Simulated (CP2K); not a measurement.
# Core excitations of vinylacetaldehyde, part 2 of 2

Wanted: line positions and strengths at the C K edge of vinylacetaldehyde.

CP2K 2026.2; core excitations of vinylacetaldehyde by linear-response TDDFT with core-valence separation.

So far. Step 2 (Relaxing the start structure): The optimisation converged. Bond lengths (Å): C1–C2 1.337, C2–C3 1.508, C3–C4 1.520, C4–O5 1.219, C–H 1.090 to 1.119.

**4. GW2X correction, C K edge**

Level of this step: core excitations by linear-response TDDFT with core-valence separation, all-electron GAPW, PBEh(45%), GW2X correction of the core level (CP2K).

Changed: GW2X switched on. The orbitals of the earlier run with this functional and basis are copied in, so most of the SCF is skipped.

run.inp reads:

```
&GLOBAL
  PROJECT mol
  RUN_TYPE ENERGY
  PRINT_LEVEL LOW
  PREFERRED_DIAG_LIBRARY SCALAPACK
&END GLOBAL
&FORCE_EVAL
  &DFT
    BASIS_SET_FILE_NAME EMSL_BASIS_SETS
    POTENTIAL_FILE_NAME POTENTIAL
    AUTO_BASIS RI_XAS MEDIUM
    CHARGE 0
    &MGRID
      CUTOFF 300
      REL_CUTOFF 50
      NGRIDS 5
    &END MGRID
    &QS
      METHOD GAPW
    &END QS
    &POISSON
      PERIODIC NONE
      PSOLVER WAVELET
    &END POISSON
    &SCF
      SCF_GUESS RESTART
      EPS_SCF 1.0E-07
      MAX_SCF 60
    &END SCF
    &XC
      &XC_FUNCTIONAL
        &HYB_GGA_XC_PBEH
          _BETA 0.45
        &END HYB_GGA_XC_PBEH
      &END XC_FUNCTIONAL
      &HF
        FRACTION 0.45
        &MEMORY
          MAX_MEMORY 4800
        &END MEMORY
      &END HF
    &END XC
    &XAS_TDP
      &DONOR_STATES
        DEFINE_EXCITED BY_INDEX
        ATOM_LIST 1 2 3 4
        STATE_TYPES 1s 1s 1s 1s
        N_SEARCH 5
        LOCALIZE
      &END DONOR_STATES
      TAMM_DANCOFF T
      N_EXCITED 30
      GRID C 150 200
      &KERNEL
        RI_REGION 3
        &XC_FUNCTIONAL
          &HYB_GGA_XC_PBEH
            _BETA 0.45
          &END HYB_GGA_XC_PBEH
        &END XC_FUNCTIONAL
        &EXACT_EXCHANGE
          FRACTION 0.45
        &END EXACT_EXCHANGE
      &END KERNEL
      &GW2X
      &END GW2X
    &END XAS_TDP
    &LOCALIZE
    &END LOCALIZE
  &END DFT
  &SUBSYS
    &CELL
      ABC 14 14 14
      PERIODIC NONE
    &END CELL
    &TOPOLOGY
      &CENTER_COORDINATES
      &END CENTER_COORDINATES
    &END TOPOLOGY
    &COORD
      C    -1.812499   -0.175532    0.121220
      C    -0.666187    0.090291   -0.514189
      C     0.584148    0.618284    0.142431
      C     1.650933   -0.464191    0.103737
      O     2.608117   -0.461125   -0.651552
      H    -1.928552    0.003204    1.191760
      H    -2.677727   -0.566639   -0.413711
      H    -0.585149   -0.103563   -1.587190
      H     0.375734    0.879022    1.191243
      H     0.970961    1.499621   -0.387963
      H     1.480220   -1.319371    0.804214
    &END COORD
    &KIND C
      BASIS_SET aug-cc-pVDZ
      POTENTIAL ALL
    &END KIND
    &KIND O
      BASIS_SET aug-cc-pVDZ
      POTENTIAL ALL
    &END KIND
    &KIND H
      BASIS_SET aug-cc-pVDZ
      POTENTIAL ALL
    &END KIND
  &END SUBSYS
&END FORCE_EVAL
```

The run is started by

```bash
$ OMP_NUM_THREADS=2 cp2k.psmp -i run.inp -o run.out
```

Numbers of over 12 decimals in the logs are rounded to 6 here.

The log of the run:

```text
 [... SCF ...]
 Total energy:                                              -230.994937
 [...]
  # Start of calculations for donor state of type 1s for atom   2 of kind C
    The following localized MO(s) have been associated with the donor state(s)
    based on the overlap with the components of a minimal STO basis:
                                             Spin   MO index     overlap(sum)
                                                1          3          0.98740
    The next best overlap for spin 1 is 0.00000 for MO with index    1
    Mulliken population analysis retricted to the associated MO(s) yields:
                                                  Spin  MO index     charge
                                                     1         3      0.987
    - GW2X correction for donor MO with spin  1 and MO index    3:
                             iteration                convergence (eV)
                                     1                       11.264364
                                     2                        1.926137
                                     3                        0.023126
                                     4                        0.000003
      Final GW2X shift for this donor MO (eV):   5.889388
    Calculations done:
    First singlet XAS excitation energy (eV):                287.156031
    Ionization potentials for XPS (GW2X):                    292.541578
  # Start of calculations for donor state of type 1s for atom   3 of kind C
    The following localized MO(s) have been associated with the donor state(s)
    based on the overlap with the components of a minimal STO basis:
                                             Spin   MO index     overlap(sum)
                                                1          4          0.98804
    The next best overlap for spin 1 is 0.00000 for MO with index    1
    Mulliken population analysis retricted to the associated MO(s) yields:
                                                  Spin  MO index     charge
                                                     1         4      0.987
    - GW2X correction for donor MO with spin  1 and MO index    4:
                             iteration                convergence (eV)
[...]
Final GW2X shift for this donor MO (eV):   6.161713
    Calculations done:
    First singlet XAS excitation energy (eV):                288.884234
    Ionization potentials for XPS (GW2X):                    292.689814
  # Computing the RI 3-center Exchange integrals for batch    2(/   2) of 2 atoms of kind: C
  # Start of calculations for donor state of type 1s for atom   1 of kind C
    The following localized MO(s) have been associated with the donor state(s)
    based on the overlap with the components of a minimal STO basis:
                                             Spin   MO index     overlap(sum)
                                                1          5          0.98778
    The next best overlap for spin 1 is 0.00000 for MO with index    1
    Mulliken population analysis retricted to the associated MO(s) yields:
                                                  Spin  MO index     charge
                                                     1         5      0.987
    - GW2X correction for donor MO with spin  1 and MO index    5:
                             iteration                convergence (eV)
[...]
Final GW2X shift for this donor MO (eV):   6.152632
    Calculations done:
    First singlet XAS excitation energy (eV):                287.045218
    Ionization potentials for XPS (GW2X):                    292.398745
  # Start of calculations for donor state of type 1s for atom   4 of kind C
    The following localized MO(s) have been associated with the donor state(s)
    based on the overlap with the components of a minimal STO basis:
                                             Spin   MO index     overlap(sum)
                                                1          2          0.99519
    The next best overlap for spin 1 is 0.00000 for MO with index    1
    Mulliken population analysis retricted to the associated MO(s) yields:
                                                  Spin  MO index     charge
                                                     1         2      0.995
    - GW2X correction for donor MO with spin  1 and MO index    2:
                             iteration                convergence (eV)
[...]
2                        1.312037
                                     3                        0.008820
      Final GW2X shift for this donor MO (eV):   6.796668
    Calculations done:
    First singlet XAS excitation energy (eV):                288.398566
    Ionization potentials for XPS (GW2X):                    295.525582
  !===========================================================================!
  !     End of TDDFPT driven X-rays absorption spectroscopy calculations      !
  !===========================================================================!
 ENERGY| Total FORCE_EVAL ( QS ) energy [hartree]           -229.810315
```

Run time: 34 s. Hardware: 2 threads of Arm Neoverse V1, shared host; peak memory 2 GiB.

The closing ENERGY line (-229.810 Ha) differs from the SCF total energy (-230.995 Ha); it is printed after the GW2X step and isn't used here.

Against PBEh(45%) in aug-cc-pVDZ, the leading lines move by +6.16 eV (C1, to 287.05), +5.89 eV (C2, to 287.16), +6.16 eV (C3, to 290.63) and +6.80 eV (C4, to 288.40).

```
atom  GW2X shift (eV)  core ionisation energy (eV)  leading line (eV)  term value (eV)
  C1             6.15                       292.40             287.05             5.35
  C2             5.89                       292.54             287.16             5.38
  C3             6.16                       292.69             290.63             2.06
  C4             6.80                       295.53             288.40             7.13
```

**5. Another basis, C K edge**

Changed: basis from aug-cc-pVDZ to 6-31G*.

run.inp reads:

```
&GLOBAL
  PROJECT mol
  RUN_TYPE ENERGY
  PRINT_LEVEL LOW
  PREFERRED_DIAG_LIBRARY SCALAPACK
&END GLOBAL
&FORCE_EVAL
  &DFT
    BASIS_SET_FILE_NAME EMSL_BASIS_SETS
    POTENTIAL_FILE_NAME POTENTIAL
    AUTO_BASIS RI_XAS MEDIUM
    CHARGE 0
    &MGRID
      CUTOFF 300
      REL_CUTOFF 50
      NGRIDS 5
    &END MGRID
    &QS
      METHOD GAPW
    &END QS
    &POISSON
      PERIODIC NONE
      PSOLVER WAVELET
    &END POISSON
    &SCF
      SCF_GUESS ATOMIC
      EPS_SCF 1.0E-07
      MAX_SCF 60
    &END SCF
    &XC
      &XC_FUNCTIONAL
        &HYB_GGA_XC_PBEH
          _BETA 0.45
        &END HYB_GGA_XC_PBEH
      &END XC_FUNCTIONAL
      &HF
        FRACTION 0.45
        &MEMORY
          MAX_MEMORY 4800
        &END MEMORY
      &END HF
    &END XC
    &XAS_TDP
      &DONOR_STATES
        DEFINE_EXCITED BY_INDEX
        ATOM_LIST 1 2 3 4
        STATE_TYPES 1s 1s 1s 1s
        N_SEARCH 5
        LOCALIZE
      &END DONOR_STATES
      TAMM_DANCOFF T
      N_EXCITED 30
      GRID C 150 200
      &KERNEL
        RI_REGION 3
        &XC_FUNCTIONAL
          &HYB_GGA_XC_PBEH
            _BETA 0.45
          &END HYB_GGA_XC_PBEH
        &END XC_FUNCTIONAL
        &EXACT_EXCHANGE
          FRACTION 0.45
        &END EXACT_EXCHANGE
      &END KERNEL
    &END XAS_TDP
    &LOCALIZE
    &END LOCALIZE
  &END DFT
  &SUBSYS
    &CELL
      ABC 14 14 14
      PERIODIC NONE
    &END CELL
    &TOPOLOGY
      &CENTER_COORDINATES
      &END CENTER_COORDINATES
    &END TOPOLOGY
    &COORD
      C    -1.812499   -0.175532    0.121220
      C    -0.666187    0.090291   -0.514189
      C     0.584148    0.618284    0.142431
      C     1.650933   -0.464191    0.103737
      O     2.608117   -0.461125   -0.651552
      H    -1.928552    0.003204    1.191760
      H    -2.677727   -0.566639   -0.413711
      H    -0.585149   -0.103563   -1.587190
      H     0.375734    0.879022    1.191243
      H     0.970961    1.499621   -0.387963
      H     1.480220   -1.319371    0.804214
    &END COORD
    &KIND C
      BASIS_SET 6-31G*
      POTENTIAL ALL
    &END KIND
    &KIND O
      BASIS_SET 6-31G*
      POTENTIAL ALL
    &END KIND
    &KIND H
      BASIS_SET 6-31G*
      POTENTIAL ALL
    &END KIND
  &END SUBSYS
&END FORCE_EVAL
```

The log of the run:

```text
 [... SCF ...]
 Total energy:                                              -230.957476
 [...]
  # Start of calculations for donor state of type 1s for atom   2 of kind C
    The following localized MO(s) have been associated with the donor state(s)
    based on the overlap with the components of a minimal STO basis:
                                             Spin   MO index     overlap(sum)
                                                1          3          0.99795
[...]
Mulliken population analysis retricted to the associated MO(s) yields:
                                                  Spin  MO index     charge
                                                     1         2      1.000
    Calculations done:
    First singlet XAS excitation energy (eV):                281.619003
  !===========================================================================!
  !     End of TDDFPT driven X-rays absorption spectroscopy calculations      !
  !===========================================================================!
 ENERGY| Total FORCE_EVAL ( QS ) energy [hartree]           -230.957476
```

Elapsed: 49 s, on 2 threads; peak memory 1.5 GiB; 76 s of CPU time.

Against PBEh(45%) in aug-cc-pVDZ, the leading lines move by -0.02 eV (C1, to 280.87), +0.04 eV (C2, to 281.31) and +0.02 eV (C4, to 281.62). For C3 the rule picks another line of the list in the two runs, so no shift is given. The next line of C1 over the strength cut lies 3.84 eV higher, against 3.25.

```
                      atom  energy (eV)  states  strength, one atom
  C1 (bonded to C and 2 H)       280.87       1              0.0498
                                 284.71       1              0.0055
                                 285.75       1              0.0223
                                 285.88       1              0.0296
  C2 (bonded to 2 C and H)       281.31       1              0.0506
                                 284.14       1              0.0132
                                 285.99       1              0.0299
                                 287.86       1              0.0139
C3 (bonded to 2 C and 2 H)       285.53       1              0.0391
                                 286.01       1              0.0351
                                 287.32       1              0.0344
                                 287.91       1              0.0095
 C4 (bonded to C, O and H)       281.62       1              0.0685
                                 287.17       1              0.0089
                                 288.03       1              0.0347
                                 290.04       2              0.0052
```

**6. A changed run, C K edge**

In this try the input is made faulty on purpose, to show what that does.

run.inp reads:

```
&GLOBAL
  PROJECT mol
  RUN_TYPE ENERGY
  PRINT_LEVEL LOW
  PREFERRED_DIAG_LIBRARY SCALAPACK
&END GLOBAL
&FORCE_EVAL
  &DFT
    BASIS_SET_FILE_NAME EMSL_BASIS_SETS
    POTENTIAL_FILE_NAME POTENTIAL
    AUTO_BASIS RI_XAS MEDIUM
    CHARGE 0
    &MGRID
      CUTOFF 300
      REL_CUTOFF 50
      NGRIDS 5
    &END MGRID
    &QS
      METHOD GAPW
    &END QS
    &POISSON
      PERIODIC NONE
      PSOLVER WAVELET
    &END POISSON
    &SCF
      SCF_GUESS ATOMIC
      EPS_SCF 1.0E-07
      MAX_SCF 3
    &END SCF
    &XC
      &XC_FUNCTIONAL
        &HYB_GGA_XC_PBEH
          _BETA 0.45
        &END HYB_GGA_XC_PBEH
      &END XC_FUNCTIONAL
      &HF
        FRACTION 0.45
        &MEMORY
          MAX_MEMORY 4800
        &END MEMORY
      &END HF
    &END XC
    &XAS_TDP
      &DONOR_STATES
        DEFINE_EXCITED BY_INDEX
        ATOM_LIST 1 2 3 4
        STATE_TYPES 1s 1s 1s 1s
        N_SEARCH 5
        LOCALIZE
      &END DONOR_STATES
      TAMM_DANCOFF T
      N_EXCITED 30
      GRID C 150 200
      &KERNEL
        RI_REGION 3
        &XC_FUNCTIONAL
          &HYB_GGA_XC_PBEH
            _BETA 0.45
          &END HYB_GGA_XC_PBEH
        &END XC_FUNCTIONAL
        &EXACT_EXCHANGE
          FRACTION 0.45
        &END EXACT_EXCHANGE
      &END KERNEL
    &END XAS_TDP
    &LOCALIZE
    &END LOCALIZE
  &END DFT
  &SUBSYS
    &CELL
      ABC 14 14 14
      PERIODIC NONE
    &END CELL
    &TOPOLOGY
      &CENTER_COORDINATES
      &END CENTER_COORDINATES
    &END TOPOLOGY
    &COORD
      C    -1.812499   -0.175532    0.121220
      C    -0.666187    0.090291   -0.514189
      C     0.584148    0.618284    0.142431
      C     1.650933   -0.464191    0.103737
      O     2.608117   -0.461125   -0.651552
      H    -1.928552    0.003204    1.191760
      H    -2.677727   -0.566639   -0.413711
      H    -0.585149   -0.103563   -1.587190
      H     0.375734    0.879022    1.191243
      H     0.970961    1.499621   -0.387963
      H     1.480220   -1.319371    0.804214
    &END COORD
    &KIND C
      BASIS_SET aug-cc-pVDZ
      POTENTIAL ALL
    &END KIND
    &KIND O
      BASIS_SET aug-cc-pVDZ
      POTENTIAL ALL
    &END KIND
    &KIND H
      BASIS_SET aug-cc-pVDZ
      POTENTIAL ALL
    &END KIND
  &END SUBSYS
&END FORCE_EVAL
```

The log of the run:

```text
[banner, memory and clock lines left out]
 [... set-up lines ...]
 [... banner ...]
 TOTAL NUMBERS AND MAXIMUM NUMBERS
  Total number of            - Atomic kinds:                                   3
                             - Atoms:                                         11
                             - Shell sets:                                    70
                             - Shells:                                        75
                             - Primitive Cartesian functions:                127
                             - Cartesian basis functions:                    179
                             - Spherical basis functions:                    169
  Maximum angular momentum of the orbital basis functions:                     2
 SCF PARAMETERS         Density guess:                                    ATOMIC
                        max_scf:                                               3
                        max_scf_history:                                       0
                        max_diis:                                              4
                        eps_scf:                                        1.00E-07
                        eps_scf_history:                                0.00E+00
                        eps_diis:                                       1.00E-01
                        eps_eigval:                                     1.00E-05
                        level_shift [a.u.]:                             0.000000
                        Mixing method:                           DIRECT_P_MIXING
                        No outer SCF
 Extrapolation method: initial_guess
 Number of electrons:                                                         38
 Number of occupied orbitals:                                                 19
 Number of molecular orbitals:                                                19
 Number of orbital functions:                                                169
 Number of independent orbital functions:                                    169
 SCF WAVEFUNCTION OPTIMIZATION
  Step     Update method      Time    Convergence         Total energy    Change
     1 P_Mix/Diag. 0.40E+00   12.7     0.67301254      -232.1071263547 -2.32E+02
     2 P_Mix/Diag. 0.40E+00    3.5     0.26037929      -231.4813120691  6.26E-01
     3 P_Mix/Diag. 0.40E+00    3.5     0.15607435      -231.2182765001  2.63E-01
  Leaving inner SCF loop after reaching     3 steps.
  Electronic density on regular grids:        -28.7315434169        9.2684565831
  Core density on regular grids:               38.0000000000       -0.0000000000
  Hard and soft densities (Lebedev):         -206.8057780477     -197.5373211971
  Total Rho_soft + Rho1_hard - Rho1_soft      -38.0000002675
  Total charge density (r-space):              -0.0000002675
  Total Rho_soft + Rho0_soft (g-space):        -0.0000003352
  Overlap energy of the core charge distribution:               1.0263e-05
  Self energy of the core charge distribution:               -197.823950
  Core Hamiltonian energy:                                    -33.918838
  Hartree energy:                                              72.596517
  Exchange-correlation energy:                                 -7.543603
  Hartree-Fock Exchange energy:                               -13.810100
  GAPW| Exc from hard and soft atomic rho1:                   -10.582246
  GAPW| local Eh = 1 center integrals:                        -40.136067
  Total energy:                                              -231.218277
 *******************************************************************************
 *   ___                                                                       *
 *  /   \                                                                      *
 * [ABORT]                                                                     *
 *  \___/     SCF run NOT converged. To continue the calculation regardless,   *
 *    |             please set the keyword IGNORE_CONVERGENCE_FAILURE.         *
 *  O/|                                                                        *
 * /| |                                                                        *
 * / \                                                            qs_scf.F:702 *
 *******************************************************************************
```

It took 22 s on 2 threads; peak memory 1.8 GiB.

No converged result was reached; the numbers in the log don't describe the system.

The fault put into the input: the SCF is cut at three steps.

**7. The C K edge level by level**

```
           level  exact exchange (%)  C1 (eV)  C2 (eV)  C3 (eV)  C4 (eV)
       PBEh(45%)                  45   280.89   281.27  284.47*   281.60
PBEh(45%) + GW2X                  45   287.05   287.16  290.63*   288.40
```

Leading lines; a star marks one with a weaker line over the strength cut below it.

**8. What came out**

```json
{
  "C 1s ionisation energy, PBEh(45%) + GW2X": "C1 292.40, C2 292.54, C3 292.69 and C4 295.53 eV",
  "C K edge, leading lines, PBEh(45%) + GW2X": "C1 287.05 eV, C2 287.16 eV, C3 290.63 eV and C4 288.40 eV"
}
```

**Reading.** At PBEh(45%) + GW2X the leading lines run from C1 (bonded to C and 2 H) to C3 (bonded to 2 C and 2 H) over 3.58 eV. Not shown: BHandHLYP at the C K edge, which gave a spurious low root or one that runs against the share of exact exchange. Lines are vertical, at one geometry, with no vibrational structure. GW2X ionisation energies and lines can be off by 1 to 2 eV either way, and a good line position may hide errors that cancel. These values hold no scalar relativity, about 0.1 eV for C 1s. Rydberg lines, and the discretised continuum above threshold, depend on the basis and the box.

[Banner, clock and machine lines of the logs are left out without a mark of their own.]

[Logs are printed without paths, hosts, clocks, repeated set-up lines and the standing remarks that a program may print on its own settings, such as how far it seeks lower states.]

[Hosts, paths, dates, database ids (printed as entryN), source tags and the programs' standing remarks are cut or masked in the printed files.]
